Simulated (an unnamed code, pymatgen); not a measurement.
## Powder pattern of ZnGe3P4

Space group I-42m (no. 121), a = 5.8483 Å, c = 9.9170 Å.

```csv
site,atom,x,y,z
4d,Ge,0,1/2,1/4
2b,Ge,1/2,1/2,0
2a,Zn,0,0,0
8i,P,0.2518,0.2518,0.1265
```

The structure is made up (other elements in a known structure type) and was relaxed with DFT (PBE) in that symmetry; it need not be stable.

Give the powder pattern for Cu Kα1 X-rays, λ = 1.54056 Å, 2θ from 0° to 55° (lines of intensity 1 or more; no thermal factor).

```csv
2θ (°),d (Å),I,hkl
28.073,3.1758,100.0,112
30.546,2.9242,11.5,200
36.202,2.4792,3.8,004
43.744,2.0677,24.5,220
48.075,1.8910,36.9,204
52.786,1.7328,32.8,312
```

The strongest lines are 112 at 28.07°, 204 at 48.08° and 312 at 52.79°. Calculated with pymatgen: kinematic powder X-ray diffraction, neutral independent atoms without anomalous dispersion, Lorentz-polarisation factor of an unpolarised beam without monochromator.

Intensity goes as |F|² × multiplicity × Lorentz-polarisation factor, with F = Σ f exp(−B s²) × Σ exp 2πi(hx + ky + lz) over the elements, s = sin θ/λ (f in electrons):

| hkl | s (Å⁻¹) | Ge: f·T × phase sum | Zn: f·T × phase sum | P: f·T × phase sum | abs F | m | LP | I |
| --- | --- | --- | --- | --- | --- | --- | --- | --- |
| 112 | 0.157 | 27.21 × (6.00) | 25.86 × (2.00) | 11.42 × (0.00-8.00i) | 233.6 | 8 | 31.2 | 100.0 |
| 004 | 0.202 | 25.52 × (6.00) | 24.24 × (2.00) | 10.30 × (-7.99) | 119.3 | 2 | 18.0 | 3.8 |
| 312 | 0.289 | 22.47 × (6.00) | 21.09 × (2.00) | 8.73 × (0.00+7.99i) | 190.2 | 16 | 7.7 | 32.8 |

For 112, |F| is 76 % of what all atoms in phase would give; for 004 it is 42 %.

Wall times of the underlying runs (ZnGe3P4), all on 4 threads of AMD EPYC 7R13 (Zen 3), shared host:

| program | run | level | atoms | k-mesh | cutoff | wall time |
| --- | --- | --- | --- | --- | --- | --- |
| pymatgen | X-ray powder pattern | – | – | – | – | 3.1 s |
| unnamed code | cell relaxation | PBE | 8 | 7×7×7 | 420 eV | 1.8 min |

[Logs are printed without paths, hosts, clocks, repeated set-up lines and the standing remarks that a program may print on its own settings, such as how far it seeks lower states.]

[A formula made up here can match a known compound.]
